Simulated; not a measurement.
**Y on Pt(100): change of the work function**

Wanted: Δφ(θ) for Y/Pt(100), starting from the hollow site.

Main program and level: unnamed code; plane-wave DFT, PBE, built-in PAW, in the first sound run; inputs show where later runs differ.

## Step 1: The structure

The cell holds 4 atoms: 4 Pt. Its edges and angles: a = 2.772 Å, b = 2.772 Å, c = 23.880 Å, α = 90.0°, β = 90.0°, γ = 90.0°. Vacuum lies along c.

## Step 2: The clean slab

The bare slab comes first, as the zero from which every change is counted. The two lowest layers are held at bulk places and the upper ones relax. The dipole correction removes the false field that a one-sided slab makes across the periodic vacuum, so each face gets a flat vacuum level of its own.

File input.yaml:

```yaml
crystal:
  lattice:
    - [2.7718585823, 0.0, 0.0]
    - [0.0, 2.7718585823, 0.0]
    - [0.0, 0.0, 23.88]
  atoms:
    - { symbol: Pt, position: [0.5, 0.5, 0.3768844221] }
    - { symbol: Pt, position: [0.0, 0.0, 0.458961474] }
    - { symbol: Pt, position: [0.5, 0.5, 0.541038526] }
    - { symbol: Pt, position: [0.0, 0.0, 0.6231155779] }
kpoints:
  mp_grid: { grid: [11, 11, 1] }
hamiltonian:
  xc: pbe
scf:
  occupations: { method: fermi_dirac, width: 0.1 }
  convergence: { dr2_threshold: 1.0e-08 }
efield:
  axis: 3
  dipole_correction: true
  ramp_position: 0.97
  ramp_width: 0.06
relax:
  f_tol: 0.02
  max_steps: 60
  constraints: [{ sites: [0, 1] }]
output:
  write_potential: true
  write_density: true
  volumetric_format: npy
```

Command:

```
dft run input.yaml --threads 4 --pin off --max-ram 12288MiB --backend cpu --events-out ev --progress --plain --runs-dir out
```

Numbers of over 12 decimals in the logs are rounded to 6 here.

The log of the run:

```text
Engine: dft, x86_64-unknown-linux-gnu
Pseudopotentials: kind: paw
Pseudopotential: Pt, paw, valence charge 18, recommended cutoff 420 eV (normal), Pt.paw
Functional definition: PBE
  parameter kappa = 0.804
  parameter beta = 0.066725
  exchange = pbe_x(kappa = kappa, mu = beta*pi^2/3)
  correlation = pbe_c(beta = beta)
Crystal: 4 atoms, lattice volume = 183.475 Å³
Basis set: ecut = 420 eV, 3659 PW (Γ), exchange–correlation on 40×40×320 points (8 copies of the dense FFT grid, shifted against one another)
Bands: 44, of which v1, the nominal top of the filled ones, is band 36 counted from 1 (35 counted from 0)
Symmetry: 8 space group operations
k-points: 21 of 121
Non-local potential: Pt, projectors of the file, l = 0: 3, l = 1: 2, l = 2: 2, l = 3: 1
PAW form: soft (Blöchl's): semilocal exchange-correlation on the pseudo side does not see the compensation charge
PAW one-centre angular grid: Pt, 590 points (default); XC on 64 Gauss nodes
Initial density: superposition of atomic densities (neutral atoms: chi_scale 0, normalization atom), corrected by the library's trained network
Initial wavefunctions: pseudopotential atomic-orbital guess
Functional: x = pbe(κ = 0.804, μ = 0.219515), c = pbe(β = 0.066725)
SCF iter   1: F=—  HF=-50090.448892 eV  |F-HF|=—  |Δ(HF+E_count)|=         —  Δρ=7.64e-3  dr2=5.63e-1  ethr=1.77e-3  p=0.000 e·Å  D=1.88e-13 V/Å  ΔV_dip=-0.00 eV  dr2_dipole=2.03e-7  V_vac-E_F(+/−)=5.20/5.20 eV  ⟨swp⟩=8.1  Hψ=4193  notcnv=0  defer=7
efield: sawtooth ramp at fractional position 0.9700 (set: `efield.ramp_position`, or a place that a band, a saddle search or an elastic batch's reference lends), width 0.0600; the density the first Hamiltonian is built on has a dipole p = 0.000 e·Å; the dipole correction subtracts the counter field D = 1.88e-13 V/Å, which shifts the + side's vacuum level by -0.00 eV against the − side's; the planar-averaged density in the ramp window peaks in size at 3.8e-6 e/Å³
preconditioner: auto → LDOS  [metal: Δε(μ)=0.027 eV  Ē_g=7.419 eV  σ=0.100 eV  W_gap=0.07  n_scr=36 (ndim 8)  ℏωp=17.3 eV  f_vac=0.607  D(μ)=6.83/eV (n_scr^D=54)  β→1.0]
SCF iter   2: F=—  HF=-50090.434066 eV  |F-HF|=—  |Δ(HF+E_count)|=   1.48e-2  Δρ=5.14e-3  dr2=8.78e-2  ethr=7.81e-4  p=0.000 e·Å  D=7.48e-6 V/Å  ΔV_dip=-0.00 eV  dr2_dipole=1.28e-7  V_vac-E_F(+/−)=5.66/5.66 eV  ⟨swp⟩=2.5  Hψ=1298  notcnv=0  defer=18
SCF iter   3: F=—  HF=-50090.426782 eV  |F-HF|=—  |Δ(HF+E_count)|=   7.28e-3  Δρ=1.87e-3  dr2=6.56e-2  ethr=1.22e-4  p=-0.000 e·Å  D=-1.56e-6 V/Å  ΔV_dip=0.00 eV  dr2_dipole=2.74e-8  V_vac-E_F(+/−)=5.54/5.54 eV  ⟨swp⟩=2.0  Hψ=1450  notcnv=0  defer=18
SCF iter   4: F=—  HF=-50090.422574 eV  |F-HF|=—  |Δ(HF+E_count)|=   4.21e-3  Δρ=7.21e-4  dr2=1.55e-3  ethr=9.11e-5  p=-0.000 e·Å  D=-2.44e-7 V/Å  ΔV_dip=0.00 eV  dr2_dipole=2.46e-9  V_vac-E_F(+/−)=5.66/5.66 eV  ⟨swp⟩=2.1  Hψ=1146  notcnv=0  defer=18
SCF iter   5: F=—  HF=-50090.422663 eV  |F-HF|=—  |Δ(HF+E_count)|=   8.90e-5  Δρ=2.63e-4  dr2=1.27e-4  ethr=2.15e-6  p=0.000 e·Å  D=2.74e-7 V/Å  ΔV_dip=-0.00 eV  dr2_dipole=1.07e-10  V_vac-E_F(+/−)=5.64/5.64 eV  ⟨swp⟩=2.3  Hψ=1458  notcnv=0  defer=18
SCF iter   6: F=—  HF=-50090.422684 eV  |F-HF|=—  |Δ(HF+E_count)|=   2.16e-5  Δρ=6.53e-5  dr2=1.86e-5  ethr=1.76e-7  p=0.000 e·Å  D=1.34e-7 V/Å  ΔV_dip=-0.00 eV  dr2_dipole=6.95e-14  V_vac-E_F(+/−)=5.64/5.64 eV  ⟨swp⟩=2.1  Hψ=1387  notcnv=0  defer=18
SCF iter   7: F=—  HF=-50090.422707 eV  |F-HF|=—  |Δ(HF+E_count)|=   2.24e-5  Δρ=2.13e-5  dr2=6.24e-7  ethr=2.59e-8  p=0.000 e·Å  D=5.93e-8 V/Å  ΔV_dip=-0.00 eV  dr2_dipole=6.19e-12  V_vac-E_F(+/−)=5.64/5.64 eV  ⟨swp⟩=2.1  Hψ=1349  notcnv=0  defer=18
SCF iter   8: F=—  HF=-50090.422716 eV  |F-HF|=—  |Δ(HF+E_count)|=   9.52e-6  Δρ=5.49e-6  dr2=1.26e-7  ethr=8.66e-10  p=0.000 e·Å  D=2.51e-8 V/Å  ΔV_dip=-0.00 eV  dr2_dipole=7.04e-13  V_vac-E_F(+/−)=5.64/5.64 eV  ⟨swp⟩=2.8  Hψ=1696  notcnv=0  defer=18
SCF iter   9: F=-50090.422716 eV  HF=-50090.422716 eV  |F-HF|=6.92e-9  |Δ(HF+E_count)|=   4.65e-8  Δρ=1.32e-6  dr2=4.67e-9  ethr=1.39e-11  p=0.000 e·Å  D=9.68e-9 V/Å  ΔV_dip=-0.00 eV  dr2_dipole=1.25e-13  V_vac-E_F(+/−)=5.64/5.64 eV  ⟨swp⟩=8.6  Hψ=7131  notcnv=0
SCF 1 converged in 9 iterations: F = -50090.422716 eV  dr2 = 4.67e-9
  greatest PAW one-centre occupation: 1.000 electrons in one spin orbital (limit 2), on the Pt atom at site 1 (counted from 0), in its partial waves of l = 0
relax step   1: F+E_penalty+E_count = -50090.42271640 eV  Δ(F+E_penalty+E_count) = +0.000e0 eV  max|allowed force component| = 2.324e-1 eV/Å  Δτ_max = 0.0000 Å  (9 SCF iters, accepted)
Initial density: handed on by an earlier stage of this run
Initial wavefunctions: those handed on with the density
iter 1 solved again at ethr=1.18e-4 eV; its pass at ethr=3.10e-3 eV (dr2=8.51e-2 eV) is discarded
SCF iter   1: F=—  HF=-50090.430780 eV  |F-HF|=—  |Δ(HF+E_count)|=         —  Δρ=6.55e-3  dr2=1.01e-1  ethr=1.18e-4  p=0.000 e·Å  D=1.32e-7 V/Å  ΔV_dip=-0.00 eV  dr2_dipole=1.74e-2  V_vac-E_F(+/−)=5.67/5.67 eV  ⟨swp⟩=2.0  Hψ=3680  notcnv=0  defer=18
efield: sawtooth ramp at fractional position 0.9700 (set: `efield.ramp_position`, or a place that a band, a saddle search or an elastic batch's reference lends), width 0.0600; the density the first Hamiltonian is built on has a dipole p = 0.000 e·Å; the dipole correction subtracts the counter field D = 1.32e-7 V/Å, which shifts the + side's vacuum level by -0.00 eV against the − side's; the planar-averaged density in the ramp window peaks in size at 4.1e-7 e/Å³
eigensolver tolerance schedule calibrated: the retry pair's looser diagonalisation under-reported the residual by θ = 0.15 (0.11/decade); ethr = c·dr2/N_el runs at the constant in force after the calibration composes with the one it found (an armed cap, an earlier calibration), c = 8.6e-2
preconditioner: auto → LDOS  [metal: Δε(μ)=0.009 eV  Ē_g=7.434 eV  σ=0.100 eV  W_gap=0.02  n_scr=36 (ndim 8)  ℏωp=17.3 eV  f_vac=0.603  D(μ)=7.17/eV (n_scr^D=64)  β→1.0]
SCF iter   2: F=—  HF=-50090.429154 eV  |F-HF|=—  |Δ(HF+E_count)|=   1.63e-3  Δρ=2.81e-3  dr2=3.69e-2  ethr=1.18e-4  p=0.004 e·Å  D=4.03e-3 V/Å  ΔV_dip=-0.10 eV  dr2_dipole=6.92e-3  V_vac-E_F(+/−)=5.56/5.66 eV  ⟨swp⟩=2.0  Hψ=1573  notcnv=0  defer=18
SCF iter   3: F=—  HF=-50090.422929 eV  |F-HF|=—  |Δ(HF+E_count)|=   6.23e-3  Δρ=1.05e-3  dr2=5.54e-3  ethr=4.39e-5  p=-0.001 e·Å  D=-1.10e-3 V/Å  ΔV_dip=0.03 eV  dr2_dipole=5.26e-5  V_vac-E_F(+/−)=5.69/5.66 eV  ⟨swp⟩=2.2  Hψ=1571  notcnv=0  defer=18
[...]
SCF iter   9: F=—  HF=-50090.422167 eV  |F-HF|=—  |Δ(HF+E_count)|=   2.67e-7  Δρ=3.61e-6  dr2=5.90e-8  ethr=3.67e-10  p=-0.000 e·Å  D=-1.75e-4 V/Å  ΔV_dip=0.00 eV  dr2_dipole=1.55e-11  V_vac-E_F(+/−)=5.66/5.66 eV  ⟨swp⟩=2.1  Hψ=1306  notcnv=0  defer=18
SCF iter  10: F=—  HF=-50090.422167 eV  |F-HF|=—  |Δ(HF+E_count)|=   6.77e-8  Δρ=1.84e-6  dr2=1.95e-8  ethr=7.02e-11  p=-0.000 e·Å  D=-1.72e-4 V/Å  ΔV_dip=0.00 eV  dr2_dipole=4.40e-10  V_vac-E_F(+/−)=5.66/5.66 eV  ⟨swp⟩=1.9  Hψ=1181  notcnv=0  defer=18
SCF iter  11: F=-50090.422167 eV  HF=-50090.422167 eV  |F-HF|=1.62e-9  |Δ(HF+E_count)|=   1.48e-8  Δρ=7.57e-7  dr2=4.17e-9  ethr=1.19e-11  p=-0.000 e·Å  D=-1.71e-4 V/Å  ΔV_dip=0.00 eV  dr2_dipole=1.92e-12  V_vac-E_F(+/−)=5.66/5.66 eV  ⟨swp⟩=9.6  Hψ=6158  notcnv=0
SCF 2 converged in 11 iterations: F = -50090.422167 eV  dr2 = 4.17e-9
relax step   2: F+E_penalty+E_count = -50090.42216708 eV  Δ(F+E_penalty+E_count) = +5.493e-4 eV  max|allowed force component| = 1.978e-1 eV/Å  Δτ_max = 0.1037 Å  (11 SCF iters, rejected (line search))
SCF iter   1: F=—  HF=-50090.433344 eV  |F-HF|=—  |Δ(HF+E_count)|=         —  Δρ=3.81e-3  dr2=5.84e-2  ethr=4.24e-4  p=-0.000 e·Å  D=-1.71e-4 V/Å  ΔV_dip=0.00 eV  dr2_dipole=1.43e-2  V_vac-E_F(+/−)=5.64/5.63 eV  ⟨swp⟩=4.8  Hψ=2245  notcnv=0  defer=18
efield: sawtooth ramp at fractional position 0.9700 (set: `efield.ramp_position`, or a place that a band, a saddle search or an elastic batch's reference lends), width 0.0600; the density the first Hamiltonian is built on has a dipole p = -0.000 e·Å; the dipole correction subtracts the counter field D = -1.71e-4 V/Å, which shifts the + side's vacuum level by +0.00 eV against the − side's; the planar-averaged density in the ramp window peaks in size at 4.2e-7 e/Å³
preconditioner: auto → LDOS  [metal: Δε(μ)=0.027 eV  Ē_g=7.444 eV  σ=0.100 eV  W_gap=0.07  n_scr=36 (ndim 8)  ℏωp=17.3 eV  f_vac=0.605  D(μ)=7.00/eV (n_scr^D=62)  β→1.0]
SCF iter   2: F=—  HF=-50090.431022 eV  |F-HF|=—  |Δ(HF+E_count)|=   2.32e-3  Δρ=1.54e-3  dr2=1.03e-2  ethr=8.11e-5  p=-0.002 e·Å  D=-1.94e-3 V/Å  ΔV_dip=0.05 eV  dr2_dipole=1.85e-3  V_vac-E_F(+/−)=5.69/5.65 eV  ⟨swp⟩=2.0  Hψ=1544  notcnv=0  defer=18
SCF iter   3: F=—  HF=-50090.429597 eV  |F-HF|=—  |Δ(HF+E_count)|=   1.43e-3  Δρ=7.99e-4  dr2=3.53e-3  ethr=1.43e-5  p=0.001 e·Å  D=1.23e-3 V/Å  ΔV_dip=-0.03 eV  dr2_dipole=3.13e-5  V_vac-E_F(+/−)=5.61/5.64 eV  ⟨swp⟩=2.2  Hψ=1527  notcnv=0  defer=18
SCF iter   4: F=—  HF=-50090.429114 eV  |F-HF|=—  |Δ(HF+E_count)|=   4.83e-4  Δρ=3.02e-4  dr2=4.19e-4  ethr=4.90e-6  p=0.000 e·Å  D=4.36e-4 V/Å  ΔV_dip=-0.01 eV  dr2_dipole=1.66e-5  V_vac-E_F(+/−)=5.64/5.65 eV  ⟨swp⟩=2.1  Hψ=1232  notcnv=0  defer=18
SCF iter   5: F=—  HF=-50090.429048 eV  |F-HF|=—  |Δ(HF+E_count)|=   6.62e-5  Δρ=9.18e-5  dr2=7.67e-5  ethr=5.82e-7  p=0.000 e·Å  D=8.06e-5 V/Å  ΔV_dip=-0.00 eV  dr2_dipole=5.72e-7  V_vac-E_F(+/−)=5.64/5.65 eV  ⟨swp⟩=2.2  Hψ=1383  notcnv=0  defer=18
SCF iter   6: F=—  HF=-50090.429032 eV  |F-HF|=—  |Δ(HF+E_count)|=   1.54e-5  Δρ=3.21e-5  dr2=1.07e-5  ethr=1.06e-7  p=-0.000 e·Å  D=-5.62e-5 V/Å  ΔV_dip=0.00 eV  dr2_dipole=3.71e-8  V_vac-E_F(+/−)=5.65/5.65 eV  ⟨swp⟩=2.0  Hψ=1317  notcnv=0  defer=18
SCF iter   7: F=—  HF=-50090.429027 eV  |F-HF|=—  |Δ(HF+E_count)|=   5.15e-6  Δρ=1.56e-5  dr2=8.67e-7  ethr=1.49e-8  p=-0.000 e·Å  D=-7.33e-5 V/Å  ΔV_dip=0.00 eV  dr2_dipole=3.83e-10  V_vac-E_F(+/−)=5.65/5.65 eV  ⟨swp⟩=1.4  Hψ=936  notcnv=0  defer=18
SCF iter   8: F=—  HF=-50090.429032 eV  |F-HF|=—  |Δ(HF+E_count)|=   4.55e-6  Δρ=4.53e-6  dr2=6.61e-8  ethr=1.20e-9  p=-0.000 e·Å  D=-8.09e-5 V/Å  ΔV_dip=0.00 eV  dr2_dipole=1.86e-10  V_vac-E_F(+/−)=5.65/5.65 eV  ⟨swp⟩=2.0  Hψ=1369  notcnv=0  defer=18
SCF iter   9: F=—  HF=-50090.429032 eV  |F-HF|=—  |Δ(HF+E_count)|=   1.15e-7  Δρ=1.94e-6  dr2=1.72e-8  ethr=1.39e-11  p=-0.000 e·Å  D=-7.68e-5 V/Å  ΔV_dip=0.00 eV  dr2_dipole=1.55e-10  V_vac-E_F(+/−)=5.65/5.65 eV  ⟨swp⟩=10.1  Hψ=6667  notcnv=0
SCF iter  10: F=-50090.429032 eV  HF=-50090.429032 eV  |F-HF|=2.93e-9  |Δ(HF+E_count)|=   2.74e-8  Δρ=1.08e-6  dr2=4.61e-9  ethr=1.39e-11  p=-0.000 e·Å  D=-7.39e-5 V/Å  ΔV_dip=0.00 eV  dr2_dipole=3.62e-12  V_vac-E_F(+/−)=5.65/5.65 eV  ⟨swp⟩=9.4  Hψ=6152  notcnv=0
SCF 3 converged in 10 iterations: F = -50090.429032 eV  dr2 = 4.61e-9
relax step   3: F+E_penalty+E_count = -50090.42903199 eV  Δ(F+E_penalty+E_count) = -6.316e-3 eV  max|allowed force component| = 1.714e-2 eV/Å  Δτ_max = 0.0464 Å  (10 SCF iters, accepted)
NSCF: frozen V_eff on 21 k-points
the band table was solved once a step of the walk had ended and its energy, with any forces and stress, was formed, with the checks that follow a solve (5066 applications of the Hamiltonian). They found nothing against the state; the energy, forces and stress were not computed again (output.eigenvalues in the input reference)
WARN: The output density's exchange-correlation potential varies sharply where the density is thin. Do not read a vacuum level from v_tot or v_xc, or from such a field of the output density. On a cell that repeats whose density bears no net charge and no dipole along the vacuum's axis use v_es (v_loc + v_h of the components); under efield.dipole_correction with no amplitude use v_es + v_field, which holds any externa [...]
SCF converged after 10 iterations
Free energy (F): -50090.429032 eV
Harris-Foulkes:  -50090.429032 eV  (|F-HF|=2.93e-9)
Internal energy: -50090.203629 eV  (E = F + TS)
E sigma→0 (E₀):  -50090.316330 eV
Entropy (-TS):   -0.225403 eV (-56.351 meV/atom)
Fermi energy:    3.859681 eV
Dipole field:    D = -0.000077 V/Å  (p = -0.000078 e·Å, saw-weighted, corrected)
Work function:   Φ+ = 5.6472 eV   Φ− = 5.6454 eV
Levels:          The Fermi level and band energies are counted from a zero that moves with the ramp; work functions are not
--- Per-component energies (eV) ---
  E_band       = -1889.364597
  E_kinetic    = 2546.886275
  E_local      = -116657.119991  (includes V_loc(G=0)·N_el)
  E_nonlocal   = 801.008555
  E_hartree    = 56890.720523
  E_xc         = -1043.935505
  E_vxc        = -1206.864901  (∫ρ·V_xc dr)
  E_paw        = -37816.430333  (= ΣΔE_a)
  E_vpaw       = -1154.716463  (= ΣTr[D̂ρ^β])
  E_aug_tail   = 0.000803  (compensation charges beyond the density's cutoff)
  E_efield     = 0.000000  (sawtooth field / dipole correction)
  E_vefield    = 0.000118  (∫n·V_field dr)
  E_ewald      = 45188.666045
  E_smearing   = -0.225403  (= −TS)
  E_closure    = -0.000000  (closes the sum)
  Σ components = -50090.429032   (vs F -50090.429032, Δ=0.00e0)
--- Forces (eV/Å), atoms counted from 1 ---
  atom   1  Pt     0.00000000     0.00000000    -0.05154499
  atom   2  Pt     0.00000000     0.00000000     0.03404919
  atom   3  Pt     0.00000000     0.00000000     0.01713602
  atom   4  Pt     0.00000000     0.00000000     0.00034838
  max |Σ_I F_I| component: 1.14e-5 eV/Å
--- Band table (eV; the first three rows and the last of 21) ---
  k-point 0: bands = [... 32 lower, 3.1306, 3.2089, 3.2089, 3.8309, 4.0077, 4.1226, 4.1226, 4.1303, ... 4 higher]
  k-point 1: bands = [... 32 lower, 2.7026, 2.7277, 3.4875, 3.5424, 3.6289, 3.8812, 4.1895, 4.7900, ... 4 higher]
  k-point 2: bands = [... 32 lower, 2.4314, 2.4819, 3.3391, 3.3798, 3.5032, 3.8620, 4.1610, 5.7973, ... 4 higher]
  k-point 20: bands = [... 32 lower, 4.0945, 4.2427, 4.6812, 4.7772, 6.5819, 7.7308, 9.0363, 10.3194, ... 4 higher]
--- Relaxed structure (3 steps of the walk, 2 accepted, 0 SCFs on fresh bases) ---
  F+E_penalty+E_count = -50090.42903199 eV   max|allowed force component| = 1.714e-2 eV/Å
  atoms:
    - { symbol: Pt, position: [0.5, 0.5, 0.3768844221] }
    - { symbol: Pt, position: [0.0, 0.0, 0.458961474] }
    - { symbol: Pt, position: [0.5, 0.5, 0.542666] }
    - { symbol: Pt, position: [0, 0.0, 0.625060] }
```

It took 12 s on 4 threads of Intel Xeon 6975P-C (Granite Rapids), shared host; peak memory 0.59 GiB.

Relaxation path:

```csv
step,energy less that of the first step (eV),largest force component (eV/Å)
1,0.0000,0.2324
2,0.0005,0.1978
3,-0.0063,0.0171
```

Relaxation step 2 was tried and not accepted.

The run keeps the 8 symmetry operations that it works with, so distortions that break them were not tested.

The atoms that moved most (Å):

```csv
atom,dx,dy,dz,length
Pt4,0.000,0.000,0.046,0.046
Pt3,0.000,0.000,0.039,0.039
```

Numbers from this step:

- energy at zero smearing: -50090.3163 eV
- work function, upper face: 5.647 eV
- dipole along the normal: -7.76e-5 e·Å

Running mean over 1.96 Å of the planar mean; the ramp of the sawtooth is left out. Table of electron's electrostatic potential energy less the Fermi level by z:

```csv
z (Å),electron's electrostatic potential energy less the Fermi level (eV)
3,5.65
4,5.65
5,5.64
6,5.60
7,4.95
8,-3.04
9,-11.3
10,-12.0
11,-12.1
12,-11.8
13,-12.1
14,-11.9
15,-11.1
16,-2.09
17,5.08
18,5.61
19,5.65
20,5.65
```

The relaxation took 3 steps and lowered the energy by 0.0063 eV; the largest force on the free atoms ends at 0.017 eV/Å.

The work function of the upper face is 5.65 eV.

(Continued in part 2 of 4.)

[Logs are printed without paths, hosts, clocks, repeated set-up lines and the standing remarks that a program may print on its own settings, such as how far it seeks lower states.]

[Hosts, paths, dates, database ids (printed as entryN), source tags and the programs' standing remarks are cut or masked in the printed files.]

[Maps of the electrostatic potential energy from the program leave out the sawtooth potential of an applied field or a dipole correction, so their vacuum need not be flat; planar profiles and work functions include it.]
